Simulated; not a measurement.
## AlN/LiF: band offsets and transmission through a thin layer

Is the second crystal in AlN/LiF a barrier for electrons, for holes, or both? The lead is AlN rock salt(001) and the layer set into it LiF rock salt(001), on a common net of side 2.878 Å (+0.0 % and +0.0 % against typed lattice constants near PBE's). Layer spacings come from each crystal relaxed along the normal on that net, and the joins take the mean spacing. The first steps treat the bulk crystals alone. r2SCAN has lattice constants of its own, so the true strain differs.

Main program and level: unnamed code; r2SCAN DFT, plane waves, PAW files, in the first sound run; inputs show where later runs differ.

Most raw output is cut from this account.

The structure was built from a prototype and need not be the compound's stable phase.

## (1) Starting point

The structure is cubic, space group Fm-3m (No. 225). Conventional cell: a = 4.070 Å, b = 4.070 Å, c = 4.070 Å, α = 90.00°, β = 90.00°, γ = 90.00°. Nearest to N lie 6 Al at 2.03 to 2.04 Å. Nearest to Al lie 6 N at 2.03 to 2.04 Å. Farther neighbours and most contacts between anions are not listed.

Structure file:

```cif
data_structure
_symmetry_space_group_name_H-M 'Fm-3m'
_symmetry_Int_Tables_number 225
_cell_length_a 4.0700
_cell_length_b 4.0700
_cell_length_c 4.0700
_cell_angle_alpha 90.000
_cell_angle_beta 90.000
_cell_angle_gamma 90.000
_cell_volume 67.42
loop_
_atom_site_label
_atom_site_type_symbol
_atom_site_symmetry_multiplicity
_atom_site_Wyckoff_symbol
_atom_site_fract_x
_atom_site_fract_y
_atom_site_fract_z
_atom_site_occupancy
N1 N 4 a 0.00000 0.00000 0.00000 1
Al1 Al 4 b 0.00000 0.50000 0.00000 1
```

## (2) Relaxing along the normal, crystal AlN rock salt(001)

The crystal is held to the common net and relaxed along the normal.

Input file input.yaml:

```yaml
crystal:
  lattice:
    - [2.878, 0.0, 0.0]
    - [0.0, 2.878, 0.0]
    - [0.0, 0.0, 4.0699253572]
  atoms:
    - { symbol: "N", position: [0.0, 0.0, 0.0] }
    - { symbol: Al, position: [0.5, 0.5, 0.0] }
    - { symbol: "N", position: [0.5, 0.5, 0.5] }
    - { symbol: Al, position: [0.0, 0.0, 0.5] }
kpoints:
  mp_grid: { grid: [8, 8, 6] }
scf:
  occupations: { method: fixed }
  max_iter: 120
hamiltonian:
  xc: r2scan
output: {}
relax:
  f_tol: 0.01
  max_steps: 40
  cell: { fix: [a, b, angles] }
```

Run with:

```bash
$ dft run input.yaml --threads 4 --pin off --max-ram 10240MiB --backend cpu --events-out ev --progress --plain --runs-dir out
```

It took 4.5 s on 4 threads of Arm Neoverse V2, shared host; peak memory 0.4 GiB; 15 s of CPU time.

The steps of the relaxation:

```
step  energy less that of the first step (eV)  largest force component (eV/Å)  pressure (GPa)  volume (Å³)
   1                                   0.0000                          0.0000           -6.30        33.71
   2                                  -0.0047                          0.0000           -5.24        33.57
   3                                  -0.0095                          0.0000           -2.33        33.21
   4                                  -0.0096                          0.0000           -2.58        33.24
  5*                                  -0.0095                          0.0000           -2.57        33.24
```

Relaxation steps marked * repeat the geometry before them on a plane-wave basis chosen anew for their cell, so energy and pressure can jump there.

Forces are held to the 32 operations that the run works with; a distortion that breaks them can't arise in this run.

| cell as run | before | after | change |
| --- | --- | --- | --- |
| a (Å) | 2.878 | 2.878 | +0.0 % |
| b (Å) | 2.878 | 2.878 | +0.0 % |
| c (Å) | 4.070 | 4.013 | -1.4 % |
| volume (Å³/atom) | 8.43 | 8.31 | -1.4 % |

Final coordinates:

```xyz
4
Lattice="2.8780 0.0000 0.0000 0.0000 2.8780 0.0000 0.0000 0.0000 4.0132" Properties=species:S:1:pos:R:3 pbc="T T T"
N     0.0000    0.0000    0.0000
Al    1.4390    1.4390    0.0000
N     1.4390    1.4390    2.0066
Al    0.0000    0.0000    2.0066
```

This step gave:

- free energy: -1856.2906 eV
- Fermi energy: 10.99 eV
- pressure: -2.574 GPa

## (3) The bulk crystal and its band edges, crystal AlN rock salt(001)

The band edges of this cell are searched, off the mesh as well.

input.yaml, as its differences from that of step 2:

```diff
@@ -4,3 +4,3 @@
     - [0.0, 2.878, 0.0]
-    - [0.0, 0.0, 4.0699253572]
+    - [0.0, 0.0, 4.0131845362]
   atoms:
@@ -12,2 +12,3 @@
   mp_grid: { grid: [8, 8, 6] }
+  band_path: { path: [VBM, CBM], npoints: 24 }
 scf:
@@ -17,6 +18,7 @@
   xc: r2scan
-output: {}
-relax:
-  f_tol: 0.01
-  max_steps: 40
-  cell: { fix: [a, b, angles] }
+output:
+  eigenvalues: true
+checkpoint:
+  write: AlN.run
+  compress: false
+  write_wavefunctions: false
```

It took 2.9 s on 4 threads; peak memory 0.35 GiB.

This step gave:

```
gap on the k-mesh   : 5.303 eV
gap on path         : 5.303 eV, by band count; negative where bands overlap
edge places on path : 0, 0 1/A along the path
```

Levels at VBM (eV): -7.49, -2.98, -2.98, -0.11, 0.00, 0.00, 5.30, 5.90, 6.34.

The searched edges give 5.30 eV, as on the mesh.

## (4) Relaxing along the normal, crystal LiF rock salt(001)

System of this step: LiF. The structure is cubic, space group Fm-3m (No. 225). Conventional cell: a = 4.070 Å, b = 4.070 Å, c = 4.070 Å, α = 90.00°, β = 90.00°, γ = 90.00°. F has 6 Li at 2.03 to 2.04 Å nearest. Nearest to Li lie 6 F at 2.03 to 2.04 Å. Farther neighbours and most contacts between anions are not listed.

Input file input.yaml:

```yaml
crystal:
  lattice:
    - [2.878, 0.0, 0.0]
    - [0.0, 2.878, 0.0]
    - [0.0, 0.0, 4.0699253572]
  atoms:
    - { symbol: F, position: [0.0, 0.0, 0.0] }
    - { symbol: Li, position: [0.5, 0.5, 0.0] }
    - { symbol: F, position: [0.5, 0.5, 0.5] }
    - { symbol: Li, position: [0.0, 0.0, 0.5] }
kpoints:
  mp_grid: { grid: [8, 8, 6] }
scf:
  occupations: { method: fixed }
  max_iter: 120
hamiltonian:
  xc: r2scan
output: {}
relax:
  f_tol: 0.01
  max_steps: 40
  cell: { fix: [a, b, angles] }
```

It took 5.8 s on 4 threads; peak memory 0.4 GiB; 21 s of CPU time.

The steps of the relaxation:

| step | energy less that of the first step (eV) | largest force component (eV/Å) | pressure (GPa) | volume (Å³) |
| --- | --- | --- | --- | --- |
| 1 | 0.0000 | 0.0000 | -4.06 | 33.71 |
| 2 | -0.0053 | 0.0000 | -3.66 | 33.49 |
| 3 | -0.0151 | 0.0000 | -1.27 | 32.40 |
| 4 | -0.0156 | 0.0000 | -1.80 | 32.61 |
| 5* | -0.0147 | 0.0000 | -1.77 | 32.61 |
| 6 | -0.0146 | 0.0000 | -1.80 | 32.63 |
| 7* | -0.0147 | 0.0000 | -1.80 | 32.63 |

Relaxation steps marked * repeat the geometry before them on a plane-wave basis chosen anew for their cell, so energy and pressure can jump there.

The run keeps the 32 symmetry operations that it works with, so distortions that break them were not tested.

```
     cell as run  before  after  change
           a (Å)   2.878  2.878  +0.0 %
           b (Å)   2.878  2.878  +0.0 %
           c (Å)   4.070  3.939  -3.2 %
volume (Å³/atom)    8.43   8.16  -3.2 %
```

Final coordinates:

```xyz
4
Lattice="2.8780 0.0000 0.0000 0.0000 2.8780 0.0000 0.0000 0.0000 3.9390" Properties=species:S:1:pos:R:3 pbc="T T T"
F     0.0000    0.0000    0.0000
Li    1.4390    1.4390    0.0000
F     1.4390    1.4390    1.9695
Li    0.0000    0.0000    1.9695
```

This step gave:

- free energy: -2036.6524 eV
- Fermi energy: 0.4038 eV
- pressure: -1.804 GPa

The cell shrank by 3.2 % in volume.

## (5) The bulk crystal and its band edges, crystal LiF rock salt(001)

The band edges of the next crystal.

input.yaml, as its differences from that of step 4:

```diff
@@ -4,3 +4,3 @@
     - [0.0, 2.878, 0.0]
-    - [0.0, 0.0, 4.0699253572]
+    - [0.0, 0.0, 3.9390458947]
   atoms:
@@ -12,2 +12,3 @@
   mp_grid: { grid: [8, 8, 6] }
+  band_path: { path: [VBM, CBM], npoints: 24 }
 scf:
@@ -17,6 +18,7 @@
   xc: r2scan
-output: {}
-relax:
-  f_tol: 0.01
-  max_steps: 40
-  cell: { fix: [a, b, angles] }
+output:
+  eigenvalues: true
+checkpoint:
+  write: LiF.run
+  compress: false
+  write_wavefunctions: false
```

Run time: 2.1 s. Hardware: 4 threads; peak memory 0.36 GiB.

Numbers from this step:

```
gap on the k-mesh : 10.04 eV
gap on path       : 10.04 eV, by band count; negative where bands overlap
```

Levels at VBM (eV): -3.00, -1.09, -1.09, -0.08, 0.00, 0.00.

The searched edges give 10.0 eV, as on the mesh.

## (6) Transmission through the layer, stack AlN 9 / LiF 2, barrier thickness 3.96 Å

This step: r2SCAN DFT, plane waves, PAW files; ballistic transmission by layer matching, the first crystal as both leads.

System of this step: AlN (9) / LiF (2). The cell holds 22 atoms: 9 N, 9 Al, 2 F and 2 Li. Cell: a = 2.878 Å, b = 2.878 Å, c = 22.092 Å, α = 86.3°, β = 86.3°, γ = 90.0°. Regions: 0: AlN, 18 atoms (9 N and 9 Al); 1: LiF, 4 atoms (2 F and 2 Li). The structure's axis is c.

The layer is set into the first crystal, whose middle serves as both leads. T(E) is solved over a window about the lead's gap, at the wavevectors (0, 0).

Input file input.yaml:

```yaml
crystal:
  lattice:
    - [2.878, 0.0, 0.0]
    - [0.0, 2.878, 0.0]
    - [1.439, 1.439, 21.9983763076]
  atoms:
    - { symbol: "N", position: [0.0, 0.0, 0.0] }
    - { symbol: Al, position: [0.5, 0.5, 0.0] }
    - { symbol: "N", position: [0.4543922642, 0.4543922642, 0.0912154715] }
    - { symbol: Al, position: [-0.0456077358, -0.0456077358, 0.0912154715] }
    - { symbol: "N", position: [-0.0912154715, -0.0912154715, 0.1824309431] }
    - { symbol: Al, position: [0.4087845285, 0.4087845285, 0.1824309431] }
    - { symbol: "N", position: [0.3631767927, 0.3631767927, 0.2736464146] }
    - { symbol: Al, position: [-0.1368232073, -0.1368232073, 0.2736464146] }
    - { symbol: "N", position: [-0.1824309431, -0.1824309431, 0.3648618862] }
    - { symbol: Al, position: [0.3175690569, 0.3175690569, 0.3648618862] }
    - { symbol: "N", position: [0.2719613211, 0.2719613211, 0.4560773577] }
    - { symbol: Al, position: [-0.2280386789, -0.2280386789, 0.4560773577] }
    - { symbol: "N", position: [-0.2736464146, -0.2736464146, 0.5472928293] }
    - { symbol: Al, position: [0.2263535854, 0.2263535854, 0.5472928293] }
    - { symbol: "N", position: [0.1807458496, 0.1807458496, 0.6385083008] }
    - { symbol: Al, position: [-0.3192541504, -0.3192541504, 0.6385083008] }
    - { symbol: "N", position: [-0.3648618862, -0.3648618862, 0.7297237724] }
    - { symbol: Al, position: [0.1351381138, 0.1351381138, 0.7297237724] }
    - { symbol: F, position: [0.0899516514, 0.0899516514, 0.8200966971] }
    - { symbol: Li, position: [-0.4100483486, -0.4100483486, 0.8200966971] }
    - { symbol: F, position: [-0.4548135376, -0.4548135376, 0.9096270752] }
    - { symbol: Li, position: [0.0451864624, 0.0451864624, 0.9096270752] }
kpoints:
  mp_grid: { grid: [8, 8, 1] }
scf:
  occupations: { method: fixed }
  max_iter: 120
hamiltonian:
  xc: r2scan
output:
  eigenvalues: true
  transmission:
    leads: [[8, 10]]
    kpoints: [[0.0, 0.0]]
    e_range: [-1.5, 7.3]
    de: 0.11
  write_potential: true
  write_density: true
  volumetric_format: npy
```

The job ended after 14 s (4 threads; peak memory 1.1 GiB; 54 s of CPU time).

This step gave:

| Quantity | Value |
| --- | --- |
| free energy | -10389.0818 eV |
| Fermi energy | 10.13 eV |
| gap on the k-mesh | 4.847 eV |
| potential step in the lower lead | 0.1 meV |
| slowest decay in the lead, at its filling level | 0.3655 Å⁻¹ |

One spin. Table of transmission, mean over the listed wavevectors by energy, zero at the highest filled level on the SCF mesh:

```
energy (eV)  transmission, mean over the listed wavevectors
      -1.50                                         0.00329
      -1.28                                         0.00313
      -1.06                                         0.00288
      -0.84                                         0.00252
      -0.51                                         0.00175
      -0.29                                         0.00107
      -0.07                                          2.4e-4
       0.04                                          4.0e-6
       0.15                                               0
       0.37                                               0
       0.59                                               0
       0.92                                               0
       1.14                                               0
       1.36                                               0
       1.58                                               0
       1.80                                               0
       2.02                                               0
       2.35                                               0
       2.57                                               0
       2.79                                               0
       3.01                                               0
       3.23                                               0
       3.45                                               0
       3.78                                               0
       4.00                                               0
       4.22                                               0
       4.44                                               0
       4.66                                               0
       4.88                                               0
       5.21                                               0
       5.43                                         0.00164
       5.65                                          0.0180
       5.87                                          0.0882
       6.09                                           0.759
       6.20                                           0.824
       6.31                                           0.350
       6.64                                           0.648
       6.86                                           0.863
       7.08                                           0.984
       7.30                                           0.988
```

Lower lead, k parallel (0, 0); values up to 1.5 1/Å, a degenerate pair printed once or twice; energies at which all values exceed this have no row. The Im kz of the slowest decaying states by energy, zero at the highest filled level on the SCF mesh:

```
energy (eV)  decay 1 (Å⁻¹)  decay 2 (Å⁻¹)  decay 3 (Å⁻¹)  decay 4 (Å⁻¹)
     -1.500          0.939           1.40              -              -
     -0.950          0.903           1.35              -              -
     -0.510          0.873           1.30              -              -
      0.040         0.0705          0.834           1.25              -
      0.480          0.202          0.287          0.801           1.20
      1.030          0.278          0.423          0.758           1.14
      1.470          0.317          0.492          0.721           1.09
      2.020          0.350          0.554          0.672           1.02
      2.460          0.366          0.591          0.629          0.963
      3.010          0.375          0.571          0.625          0.885
      3.450          0.375          0.518          0.646          0.818
      4.000          0.365          0.441          0.664          0.724
      4.550          0.343          0.346          0.617          0.676
      4.990          0.241          0.316          0.514          0.682
      5.540          0.263          0.345          0.685              -
      5.980         0.0492          0.196          0.684              -
      6.530          0.678              -              -              -
      6.970          0.671              -              -              -
```

At the listed wavevectors the lead's channels close after +0.04 eV and open again at +5.43 eV (grid energies). At +5.63 eV, 0.2 eV over the upper of these grid energies, the mean transmission is 0.016, and at -0.16 eV it is 6.0e-4. In the worse lead the potential repeats within 0.1 meV, which the program lets pass.

(Continued in part 2 of 3.)

[Logs are printed without paths, hosts, clocks, repeated set-up lines and the standing remarks that a program may print on its own settings, such as how far it seeks lower states.]

[Hosts, paths, dates, database ids (printed as entryN), source tags and the programs' standing remarks are cut or masked in the printed files.]
